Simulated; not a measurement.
# MgO (001) on TiC(001): work function and capacitance, part 4 of 6

Wanted: Δφ, ε and EOT of MgO (001) on TiC(001).

Plane-wave DFT, LDA, built-in PAW.

So far. Step 6 (Field on, atoms free, 10 atoms, units 1, field 0.1 V/Å): The dipole is 0.117 e·Å. Step 7 (Relaxing in the field, 10 atoms, units 1, field -0.1 …): The dipole is 0.00347 e·Å.

## (8) Film on the metal, relaxed, 12 atoms, units 2

System of this step: 2 units of MgO (001) on TiC(001). The cell holds 12 atoms: 4 Ti, 4 C, 2 Mg and 2 O. Cell: a = 2.977 Å, b = 2.977 Å, c = 29.121 Å, α = 90.0°, β = 90.0°, γ = 90.0°. Regions: metal, 8 atoms (4 Ti and 4 C); film, 4 atoms (2 Mg and 2 O). Vacuum lies along c.

The next thickness, treated alike, to see whether the work function has settled and what the added layers screen.

Input file input.yaml:

```yaml
crystal:
  lattice:
    - [2.97691955, 0.0, 0.0]
    - [0.0, 2.97691955, 0.0]
    - [0.0, 0.0, 29.1206870949]
  atoms:
    - { symbol: Ti, position: [0.5, 0.5, 0.3090586417] }
    - { symbol: C, position: [0.0, 0.0, 0.3090586417] }
    - { symbol: Ti, position: [0.0, 0.0, 0.3850949325] }
    - { symbol: C, position: [0.5, 0.5, 0.3850949325] }
    - { symbol: Ti, position: [0.5, 0.5, 0.4611312233] }
    - { symbol: C, position: [0.0, 0.0, 0.4611312233] }
    - { symbol: Ti, position: [0.0, 0.0, 0.5371675141] }
    - { symbol: C, position: [0.5, 0.5, 0.5371675141] }
    - { symbol: Mg, position: [0.5, 0.5, 0.6186559759] }
    - { symbol: O, position: [0.0, 0.0, 0.6186559759] }
    - { symbol: Mg, position: [0.0, 0.0, 0.6909413583] }
    - { symbol: O, position: [0.5, 0.5, 0.6909413583] }
kpoints:
  mp_grid: { grid: [12, 12, 1] }
hamiltonian:
  xc: lda
scf:
  occupations: { method: fermi_dirac, width: 0.1 }
  convergence: { dr2_threshold: 1.0e-09 }
efield:
  axis: 3
  dipole_correction: true
  ramp_position: 0.97
  ramp_width: 0.06
relax:
  f_tol: 0.005
  max_steps: 90
  constraints: [{ sites: [0, 1, 2, 3] }]
output:
  dos: { projected: true, e_range: [-8, 6] }
  bader: true
  write_potential: true
  write_density: true
  volumetric_format: npy
  elf: true
```

On the command line:

```bash
dft run input.yaml --threads 8 --pin off --max-ram 12288MiB --backend cpu --events-out ev --progress --plain --runs-dir out
```

Numbers of over 12 decimals in the logs are rounded to 6 here.

Log:

```text
[...]
Crystal: 12 atoms, lattice volume = 258.069 Å³
Basis set: ecut = 420 eV, 4885 PW (Γ)
Bands: 60, of which v1, the nominal top of the filled ones, is band 48 counted from 1 (47 counted from 0)
Symmetry: 8 space group operations
[...]
k-points: 28 of 144
[...]
SCF iter   1: F=—  HF=-15698.171981 eV  |F-HF|=—  |Δ(HF+E_count)|=         —  Δρ=8.92e-3  dr2=3.89e-1  ethr=1.77e-3  p=0.059 e·Å  D=4.11e-2 V/Å  ΔV_dip=-1.20 eV  dr2_dipole=2.59e-2  V_vac-E_F(+/−)=3.29/4.49 eV  ⟨swp⟩=7.8  Hψ=7025  notcnv=0  defer=3
[...]
SCF iter  11: F=-15698.112804 eV  HF=-15698.112804 eV  |F-HF|=7.28e-11  |Δ(HF+E_count)|=   1.41e-9  Δρ=2.94e-7  dr2=2.15e-10  ethr=1.04e-12  p=0.071 e·Å  D=5.01e-2 V/Å  ΔV_dip=-1.46 eV  dr2_dipole=1.15e-15  V_vac-E_F(+/−)=2.87/4.33 eV  ⟨swp⟩=11.5  Hψ=10576  notcnv=0
SCF 1 converged in 11 iterations: F = -15698.112804 eV  dr2 = 2.15e-10
[...]
relax step   1: F+E_penalty+E_count = -15698.11280359 eV  Δ(F+E_penalty+E_count) = +0.000e0 eV  max|allowed force component| = 5.396e-1 eV/Å  Δτ_max = 0.0000 Å  (11 SCF iters, accepted)
[...]
SCF iter  12: F=-15698.247097 eV  HF=-15698.247097 eV  |F-HF|=1.78e-10  |Δ(HF+E_count)|=  1.47e-10  Δρ=1.80e-7  dr2=1.15e-10  ethr=1.04e-12  p=0.059 e·Å  D=4.11e-2 V/Å  ΔV_dip=-1.20 eV  dr2_dipole=1.80e-11  V_vac-E_F(+/−)=3.16/4.35 eV  ⟨swp⟩=12.3  Hψ=10371  notcnv=0
SCF 2 converged in 12 iterations: F = -15698.247097 eV  dr2 = 1.15e-10
relax step   2: F+E_penalty+E_count = -15698.24709675 eV  Δ(F+E_penalty+E_count) = -1.343e-1 eV  max|allowed force component| = 2.602e-1 eV/Å  Δτ_max = 0.1943 Å  (12 SCF iters, accepted)
[...]
SCF iter  13: F=-15698.288678 eV  HF=-15698.288678 eV  |F-HF|=2.09e-10  |Δ(HF+E_count)|=   6.65e-9  Δρ=3.49e-7  dr2=4.61e-10  ethr=1.04e-12  p=0.061 e·Å  D=4.31e-2 V/Å  ΔV_dip=-1.25 eV  dr2_dipole=8.20e-11  V_vac-E_F(+/−)=3.12/4.37 eV  ⟨swp⟩=14.1  Hψ=11550  notcnv=0
SCF 3 converged in 13 iterations: F = -15698.288678 eV  dr2 = 4.61e-10
[...]
relax step   3: F+E_penalty+E_count = -15698.28867801 eV  Δ(F+E_penalty+E_count) = -4.158e-2 eV  max|allowed force component| = 1.309e-1 eV/Å  Δτ_max = 0.1956 Å  (13 SCF iters, accepted)
[...]
relax step   4: F+E_penalty+E_count = -15698.29181396 eV  Δ(F+E_penalty+E_count) = -3.136e-3 eV  max|allowed force component| = 4.454e-2 eV/Å  Δτ_max = 0.0277 Å  (9 SCF iters, accepted)
[...]
relax step   5: F+E_penalty+E_count = -15698.29188289 eV  Δ(F+E_penalty+E_count) = -6.892e-5 eV  max|allowed force component| = 1.785e-2 eV/Å  Δτ_max = 0.0044 Å  (7 SCF iters, accepted)
SCF iter   1: F=—  HF=-15698.292148 eV  |F-HF|=—  |Δ(HF+E_count)|=         —  Δρ=5.44e-5  dr2=5.57e-5  ethr=1.42e-7  p=0.063 e·Å  D=4.41e-2 V/Å  ΔV_dip=-1.28 eV  dr2_dipole=2.43e-5  V_vac-E_F(+/−)=3.09/4.37 eV  ⟨swp⟩=2.0  Hψ=2788  notcnv=0
[...]
SCF iter   6: F=-15698.291901 eV  HF=-15698.291901 eV  |F-HF|=5.46e-12  |Δ(HF+E_count)|=  4.29e-10  Δρ=5.67e-7  dr2=6.50e-10  ethr=1.04e-12  p=0.062 e·Å  D=4.32e-2 V/Å  ΔV_dip=-1.26 eV  dr2_dipole=8.07e-11  V_vac-E_F(+/−)=3.11/4.37 eV  ⟨swp⟩=10.4  Hψ=11005  notcnv=0
SCF 6 converged in 6 iterations: F = -15698.291901 eV  dr2 = 6.50e-10
relax step   6: F+E_penalty+E_count = -15698.29190077 eV  Δ(F+E_penalty+E_count) = -1.788e-5 eV  max|allowed force component| = 1.474e-3 eV/Å  Δτ_max = 0.0010 Å  (6 SCF iters, accepted)
[...]
SCF converged after 6 iterations
Free energy (F): -15698.291901 eV
[...]
Internal energy: -15698.247087 eV  (E = F + TS)
E sigma→0 (E₀):  -15698.269494 eV
Entropy (-TS):   -0.044814 eV (-3.734 meV/atom)
Fermi energy:    3.947721 eV
Dipole field:    D = 0.043202 V/Å  (p = 0.061614 e·Å, saw-weighted, corrected)
Work function:   Φ+ = 3.1139 eV   Φ− = 4.3719 eV
[...]
--- Forces (eV/Å), atoms counted from 1 ---
  atom   1  Ti    -0.00000000     0.00000000     1.86416455
  atom   2  C      0.00000000     0.00000000    -0.74834494
  atom   3  Ti    -0.00000000     0.00000000    -0.22946461
  atom   4  C      0.00000000     0.00000000    -0.88741293
  atom   5  Ti    -0.00000000     0.00000000    -0.00000078
  atom   6  C      0.00000000     0.00000000     0.00067077
  atom   7  Ti     0.00000000     0.00000000    -0.00147363
  atom   8  C     -0.00000000     0.00000000     0.00105445
  atom   9  Mg    -0.00000000     0.00000000     0.00055798
  atom  10  O     -0.00000000     0.00000000    -0.00075339
  atom  11  Mg    -0.00000000     0.00000000     0.00134238
  atom  12  O     -0.00000000     0.00000000    -0.00145936
  max |Σ_I F_I| component: 1.12e-3 eV/Å
--- Band table (eV; the first three rows and the last of 28) ---
  k-point 0: bands = [... 44 lower, 3.9481, 4.0148, 4.0148, 4.3237, 4.4631, 4.4631, 5.2463, 5.4981, ... 8 higher]
  k-point 1: bands = [... 44 lower, 3.6429, 3.8515, 4.1126, 4.3299, 4.4926, 4.6166, 4.6995, 5.2650, ... 8 higher]
  k-point 2: bands = [... 44 lower, 3.0264, 3.1055, 3.3167, 3.5775, 4.9263, 5.0598, 5.1128, 5.4230, ... 8 higher]
  k-point 27: bands = [... 44 lower, 3.2134, 3.2134, 3.3295, 3.6397, 3.6397, 4.0524, 5.4541, 5.4541, ... 8 higher]
--- Relaxed structure (6 steps of the walk, 6 accepted, 0 SCFs on fresh bases) ---
  F+E_penalty+E_count = -15698.29190077 eV   max|allowed force component| = 1.474e-3 eV/Å
  atoms:
    - { symbol: Ti, position: [0.5, 0.5, 0.3090586417] }
    - { symbol: C, position: [0.0, 0.0, 0.3090586417] }
    - { symbol: Ti, position: [0.0, 0.0, 0.3850949325] }
    - { symbol: C, position: [0.5, 0.5, 0.3850949325] }
    - { symbol: Ti, position: [0.5, 0.5, 0.458232] }
    - { symbol: C, position: [0, 0.0, 0.458344] }
    - { symbol: Ti, position: [0, 0.0, 0.531475] }
    - { symbol: C, position: [0.5, 0.5, 0.531996] }
    - { symbol: Mg, position: [0.5, 0.5, 0.607929] }
    - { symbol: O, position: [0, 0.0, 0.607666] }
    - { symbol: Mg, position: [0, 0.0, 0.678104] }
    - { symbol: O, position: [0.5, 0.5, 0.679554] }
--- Bader charges: 12 sites ---
  site symbol  charge [e]  shift [e]
     0     Ti      1.5996     0.0004
     1      C     -1.5926     0.0003
     2     Ti      1.6033     0.0005
     3      C     -1.6101     0.0006
     4     Ti      1.6050     0.0005
     5      C     -1.6159     0.0005
     6     Ti      1.6466     0.0004
     7      C     -1.6934     0.0000
     8     Mg      1.6825     0.0041
     9      O     -1.6291     0.0039
    10     Mg      1.6936     0.0041
    11      O     -1.6895     0.0038
  estimated error of the sums over rays = 9.0e-4 e
```

Elapsed: 41 s, on 8 threads of Arm Neoverse V2, shared host; peak memory 1.2 GiB.

This run has no spin polarisation, although Ti can carry a moment.

Step by step:

```tsv
step	energy less that of the first step (eV)	largest force component (eV/Å)
1	0.0000	0.5396
2	-0.1343	0.2602
3	-0.1759	0.1309
4	-0.1790	0.0445
5	-0.1791	0.0178
6	-0.1791	0.0015
```

The run keeps the 8 symmetry operations that it works with, so distortions that break them were not tested.

The atoms that moved most (Å):

```tsv
atom	dx	dy	dz	length
Mg11	0.000	0.000	-0.374	0.374
O12	0.000	0.000	-0.332	0.332
O10	0.000	0.000	-0.320	0.320
Mg9	0.000	0.000	-0.312	0.312
Ti7	0.000	0.000	-0.166	0.166
C8	0.000	0.000	-0.151	0.151
Ti5	0.000	0.000	-0.084	0.084
C6	0.000	0.000	-0.081	0.081
```

Numbers from this step:

```yaml
energy_at_zero_smearing: -15698.2695 eV
work_function_upper_face: 3.114 eV
work_function_lower_face: 4.372 eV
dipole_along_the_normal: 0.06161 e·Å
step_between_the_vacuum_levels: -1.258 eV
```

The density of states has structure finer than the step of the table below, so its rows give means over 0.5 eV, whole bins alone (the curve runs from -8 to 2 eV). Peaks (eV: height): -3.96: 10.5, -3.86: 10.7, -3.26: 10.1, -2.95: 10.1, -2.81: 14.9, -2.42: 11.9, -2.04: 11.3.

The density of states by energy, zero at the Fermi level; means over each step:

energy (eV), density of states (states/eV a cell) and a bar:
```
     -7.0        0.0 
     -6.5        0.5 #
     -6.0        3.5 ##########
     -5.5        3.4 ##########
     -5.0        3.1 #########
     -4.5        4.4 #############
     -4.0        7.6 ######################
     -3.5        7.6 #####################
     -3.0       10.1 ############################
     -2.5       10.7 ##############################
     -2.0        9.0 #########################
     -1.5        4.8 #############
     -1.0        4.4 ############
     -0.5        1.6 ####
      0.0        1.2 ###
      0.5        1.4 ####
      1.0        2.2 ######
      1.5        4.4 ############
```

Projected DOS per atom over height of the atomic layer and energy from the Fermi level. Layers: TiC TiC TiC TiC MgO MgO from below.

Ten even steps from '0' (0.00 states/eV) to '9' (1.51 states/eV), each cell a mean:
```
533300
322200
211100
100000
100100
100100
422400
422400
855700
877710
578527
233359
243355
234245
022122
011121
000153
000064
000010
000000
000000
000000
```
Columns: height of the atomic layer (Å) from 9 to 19.8; rows upwards: energy from the Fermi level (eV) from -7.95 to 1.95.

Valence density in the ca plane at fractional y = 0.000, with atoms of C and Ti and O and Mg within 0.2 Å of it. It is the smooth field of the valence electrons, not physical close to the nuclei.

Values in e/Å³, 5 rows by 16 columns, each cell a mean:
```
 1  5  2  1  1  3  3  1  3  1  7  0  0  0  0  0
 0  0  0  0  0  0  0  0  0  0  0  0  0  0  0  0
 0  0  0  0  0  0  0  0  0  0  0  0  0  0  0  0
 0  1  0  1  0  1  1  0  1  0  0  0  0  0  0  0
 1  7  2  1  1  4  5  2  4  2 12  0  0  0  0  0
```
Columns run along c (16.0 Å, from fractional 0.33 to 0.88 of the cell), rows up along a (3.0 Å). Atoms in or near the plane, at fractional coordinates: Ti at (0.39, 0.00), C at (0.46, 0.00), Ti at (0.53, 0.00), O at (0.61, 0.00), Mg at (0.68, 0.00).

Electrostatic potential energy in the ca plane at fractional y = 0.000, with atoms of C and Ti and O and Mg within 0.2 Å of it. With pseudopotentials it is smooth inside the atoms' cores, unlike the true potential.

Ten even steps from '0' (-49 eV) to '9' (8 eV), each cell a mean:
```
78632247830178532258841278500268999999999999
99854468986799754579986799854689999999999999
99987889999999987899999999988899999999999999
99999999999999999999999999999999999999999999
99998899999999998999999999999999999999999999
99875679998899865689998999877889999999999999
88743358862488633368963488721479999999999999
68532237720068522248830168500168999999999999
```
Columns run along c (16.0 Å, from fractional 0.33 to 0.88 of the cell; values clipped at the 3rd and 97th percentile), rows up along a (3.0 Å). Atoms in or near the plane, at fractional coordinates: Ti at (0.39, 0.00), C at (0.46, 0.00), Ti at (0.53, 0.00), O at (0.61, 0.00), Mg at (0.68, 0.00).

ELF in the ca plane at fractional y = 0.000, with atoms of C and Ti and O and Mg within 0.2 Å of it. It is the smooth field of the valence electrons, not physical close to the nuclei.

Ten even steps from '0' (0.00) to '9' (0.80), each cell a mean:
```
74783464653974793564743997992344400000000000
99983146413899982256412799971022100000000000
77752111112577652111111256531000000000000000
44322222222233322222321111100011100000000000
65532111112345432112211123310000000000000000
99862123212789872123201589851001000000000000
98983366633987983466622899982244300000000000
41583651564951693641653974892333510000000000
```
Columns run along c (16.0 Å, from fractional 0.30 to 0.84 of the cell), rows up along a (3.0 Å). Atoms in or near the plane, at fractional coordinates: C at (0.31, 0.00), Ti at (0.39, 0.00), C at (0.46, 0.00), Ti at (0.53, 0.00), O at (0.61, 0.00), Mg at (0.68, 0.00).

The relaxation took 6 steps and lowered the energy by 0.18 eV; the largest force on the free atoms ends at 0.0015 eV/Å.

The work function is now 3.11 eV, -1.61 eV from the bare metal.

## (9) Single point, 12 atoms, units 2, field 0.1 V/Å

Input file input.yaml:

```yaml
crystal:
  lattice:
    - [2.97691955, 0.0, 0.0]
    - [0.0, 2.97691955, 0.0]
    - [0.0, 0.0, 29.1206870949]
  atoms:
    - { symbol: Ti, position: [0.5, 0.5, 0.3090586417] }
    - { symbol: C, position: [0.0, 0.0, 0.3090586417] }
    - { symbol: Ti, position: [0.0, 0.0, 0.3850949325] }
    - { symbol: C, position: [0.5, 0.5, 0.3850949325] }
    - { symbol: Ti, position: [0.5, 0.5, 0.4582323913] }
    - { symbol: C, position: [0.0, 0.0, 0.4583440076] }
    - { symbol: Ti, position: [0.0, 0.0, 0.5314746261] }
    - { symbol: C, position: [0.5, 0.5, 0.5319964934] }
    - { symbol: Mg, position: [0.5, 0.5, 0.6079286927] }
    - { symbol: O, position: [0.0, 0.0, 0.6076656443] }
    - { symbol: Mg, position: [0.0, 0.0, 0.6781044786] }
    - { symbol: O, position: [0.5, 0.5, 0.6795542573] }
kpoints:
  mp_grid: { grid: [12, 12, 1] }
hamiltonian:
  xc: lda
scf:
  occupations: { method: fermi_dirac, width: 0.1 }
  convergence: { dr2_threshold: 1.0e-10 }
efield:
  axis: 3
  dipole_correction: true
  ramp_position: 0.97
  ramp_width: 0.06
  amplitude: 0.1
output:
  write_potential: true
  write_density: true
  volumetric_format: npy
```

Log:

```text
[...]
Crystal: 12 atoms, lattice volume = 258.069 Å³
Basis set: ecut = 420 eV, 4885 PW (Γ)
Bands: 60, of which v1, the nominal top of the filled ones, is band 48 counted from 1 (47 counted from 0)
Symmetry: 8 space group operations
[...]
k-points: 28 of 144
[...]
k-point 0: bands = [... 44 lower, 3.8925, 3.9591, 3.9591, 4.2678, 4.4060, 4.4060, 5.2897, 5.4448, ... 8 higher]
  k-point 1: bands = [... 44 lower, 3.5870, 3.7957, 4.0565, 4.2740, 4.4376, 4.5601, 4.6395, 5.2302, ... 8 higher]
  k-point 2: bands = [... 44 lower, 2.9701, 3.0518, 3.2625, 3.5191, 4.8701, 4.9991, 5.0510, 5.3673, ... 8 higher]
  k-point 27: bands = [... 44 lower, 3.1607, 3.1607, 3.2783, 3.5827, 3.5827, 3.9897, 5.3978, 5.3978, ... 8 higher]
[key lines of the parts left out:]
SCF converged after 17 iterations
Free energy (F): -15698.301117 eV
Fermi energy:    3.891527 eV
Dipole field:    D = 0.086035 V/Å  (p = 0.122701 e·Å, saw-weighted, corrected)
```

Wall time 13 s (8 threads); peak memory 1.2 GiB.

The dipole is 0.123 e·Å.

## (10) Single point, 12 atoms, units 2, field -0.1 V/Å

Edit input.yaml of step 9 so:

```diff
@@ -30,3 +30,3 @@
   ramp_width: 0.06
-  amplitude: 0.1
+  amplitude: -0.1
 output:
```

Log:

```text
[...]
Crystal: 12 atoms, lattice volume = 258.069 Å³
Basis set: ecut = 420 eV, 4885 PW (Γ)
Bands: 60, of which v1, the nominal top of the filled ones, is band 48 counted from 1 (47 counted from 0)
Symmetry: 8 space group operations
[...]
k-points: 28 of 144
[...]
k-point 0: bands = [... 44 lower, 4.0022, 4.0688, 4.0688, 4.3782, 4.5186, 4.5186, 5.1723, 5.5498, ... 8 higher]
  k-point 1: bands = [... 44 lower, 3.6972, 3.9057, 4.1672, 4.3842, 4.5460, 4.6714, 4.7576, 5.2612, ... 8 higher]
  k-point 2: bands = [... 44 lower, 3.0809, 3.1582, 3.3693, 3.6345, 4.9807, 5.1165, 5.1745, 5.4771, ... 8 higher]
  k-point 27: bands = [... 44 lower, 3.2643, 3.2643, 3.3792, 3.6955, 3.6955, 4.1135, 5.5088, 5.5088, ... 8 higher]
[key lines of the parts left out:]
SCF converged after 20 iterations
Free energy (F): -15698.288793 eV
Fermi energy:    4.002400 eV
Dipole field:    D = 0.000365 V/Å  (p = 0.000520 e·Å, saw-weighted, corrected)
```

Elapsed: 14 s, on 8 threads; peak memory 1.2 GiB; 1.7 min of CPU time.

The dipole is 5.2e-4 e·Å.

## (11) Field on, atoms free, 12 atoms, units 2, field 0.1 V/Å

The same pair of relaxations in the field for this thickness.

Edit input.yaml of step 10 so:

```diff
@@ -30,3 +30,7 @@
   ramp_width: 0.06
-  amplitude: -0.1
+  amplitude: 0.1
+relax:
+  f_tol: 0.001
+  max_steps: 60
+  constraints: [{ sites: [0, 1, 2, 3] }]
 output:
```

Log:

```text
[...]
Crystal: 12 atoms, lattice volume = 258.069 Å³
Basis set: ecut = 420 eV, 4885 PW (Γ)
Bands: 60, of which v1, the nominal top of the filled ones, is band 48 counted from 1 (47 counted from 0)
Symmetry: 8 space group operations
[...]
k-points: 28 of 144
[...]
- { symbol: C, position: [0.5, 0.5, 0.3850949325] }
    - { symbol: Ti, position: [0.5, 0.5, 0.458244] }
    - { symbol: C, position: [0, 0.0, 0.458335] }
    - { symbol: Ti, position: [0, 0.0, 0.531510] }
    - { symbol: C, position: [0.5, 0.5, 0.531979] }
    - { symbol: Mg, position: [0.5, 0.5, 0.607939] }
    - { symbol: O, position: [0, 0.0, 0.607571] }
    - { symbol: Mg, position: [0, 0.0, 0.678133] }
    - { symbol: O, position: [0.5, 0.5, 0.679424] }
[key lines of the parts left out:]
SCF converged after 5 iterations
Free energy (F): -15698.301348 eV
Fermi energy:    3.925399 eV
Dipole field:    D = 0.089241 V/Å  (p = 0.127274 e·Å, saw-weighted, corrected)
```

The job ended after 23 s (8 threads; peak memory 1.1 GiB; 2.9 min of CPU time).

Hardly anything moved in the relaxation; the energy changed by under 0.2 meV an atom.

The relaxation took 4 steps and lowered the energy by 2.3e-4 eV; the largest force on the free atoms ends at 7.9e-4 eV/Å.

The dipole is 0.127 e·Å.

## (12) Relaxing in the field, 12 atoms, units 2, field -0.1 V/Å

The opposite sign, again from the field-free geometry; the difference of the two cancels what relaxes without a field.

Edit input.yaml of step 11 so:

```diff
@@ -30,3 +30,3 @@
   ramp_width: 0.06
-  amplitude: 0.1
+  amplitude: -0.1
 relax:
```

Log:

```text
[...]
Crystal: 12 atoms, lattice volume = 258.069 Å³
Basis set: ecut = 420 eV, 4885 PW (Γ)
Bands: 60, of which v1, the nominal top of the filled ones, is band 48 counted from 1 (47 counted from 0)
Symmetry: 8 space group operations
[...]
k-points: 28 of 144
[...]
- { symbol: C, position: [0.5, 0.5, 0.3850949325] }
    - { symbol: Ti, position: [0.5, 0.5, 0.458222] }
    - { symbol: C, position: [0, 0.0, 0.458355] }
    - { symbol: Ti, position: [0, 0.0, 0.531435] }
    - { symbol: C, position: [0.5, 0.5, 0.532017] }
    - { symbol: Mg, position: [0.5, 0.5, 0.607920] }
    - { symbol: O, position: [0, 0.0, 0.607759] }
    - { symbol: Mg, position: [0, 0.0, 0.678084] }
    - { symbol: O, position: [0.5, 0.5, 0.679682] }
[key lines of the parts left out:]
SCF converged after 6 iterations
Free energy (F): -15698.289008 eV
Fermi energy:    3.969763 eV
Dipole field:    D = -0.002697 V/Å  (p = -0.003846 e·Å, saw-weighted, corrected)
```

Elapsed: 24 s, on 8 threads; peak memory 1.1 GiB.

Hardly anything moved in the relaxation; the energy changed by under 0.2 meV an atom.

The relaxation took 4 steps and lowered the energy by 2.2e-4 eV; the largest force on the free atoms ends at 9.0e-4 eV/Å.

The dipole is -0.00385 e·Å.

(Part 4 of 6 ends here.)

[Logs are printed without paths, hosts, clocks, repeated set-up lines and the standing remarks that a program may print on its own settings, such as how far it seeks lower states.]

[Hosts, paths, dates, database ids (printed as entryN), source tags and the programs' standing remarks are cut or masked in the printed files.]

[Maps of the electrostatic potential energy from the program leave out the sawtooth potential of an applied field or a dipole correction, so their vacuum need not be flat; planar profiles and work functions include it.]
